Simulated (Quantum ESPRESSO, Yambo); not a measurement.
P (puckered monolayer), treated twice.

The cell holds 4 atoms: 4 P. Cell: a = 4.627 Å, b = 3.304 Å, c = 14.000 Å, α = 90.0°, β = 90.0°, γ = 90.0°. Vacuum lies along c.

```
P
1.0
     4.62716    0.00000    0.00000
     0.00000    3.30435    0.00000
     0.00000    0.00000   14.00000
P
4
Direct
  0.08877 0.00000 0.57527
  0.41123 0.50000 0.57527
  0.58877 0.50000 0.42473
  0.91123 0.00000 0.42473
```

The structure was relaxed with PBE. The runs that relaxed it are not among those shown.

The first (Yambo, G0W0 on PBE, norm-conserving files, 6×8×1 mesh, 202 bands, screening to 142.9 eV, Godby-Needs plasmon pole) moved the gap on the mesh from 0.91 eV to 2.02 eV.

What gap does the second give (Yambo, one-shot Hartree-Fock on PBE, norm-conserving files, 6×8×1 mesh, 202 bands, static)?

5.88 eV, that is +3.86 eV from the first. Without screening, exchange opens the gap far too much.

Wall times in the study that this comes from, which may hold more runs than are used here (P, 4 atoms, cutoff 36 Ry), all on 8 MPI ranks of Arm Neoverse V1, shared host:

| program | run | level | k-mesh | bands | screening cutoff | frequencies | wall time |
| --- | --- | --- | --- | --- | --- | --- | --- |
| Quantum ESPRESSO's pw.x | SCF | PBE | 8×10×1 | – | – | – | 7.8 s |
| Quantum ESPRESSO's pw.x | states at fixed density | PBE | 6×8×1 | 425 | – | – | 2.1 min |

Each time is that of one step. Some steps read the files of earlier runs, which need not all be listed here.

[Paths, hosts, dates, memory and timing lines, banners, echoed tables and standing remarks are left out of the program output.]

[Logs are printed without paths, hosts, clocks, repeated set-up lines and the standing remarks that a program may print on its own settings, such as how far it seeks lower states.]

[Runs of the session that timed out or met a known fault of the program may be left out.]

[Hosts, paths, dates, database ids (printed as entryN), source tags and the programs' standing remarks are cut or masked in the printed files.]

[This study's Quantum ESPRESSO runs used version 7.5.]
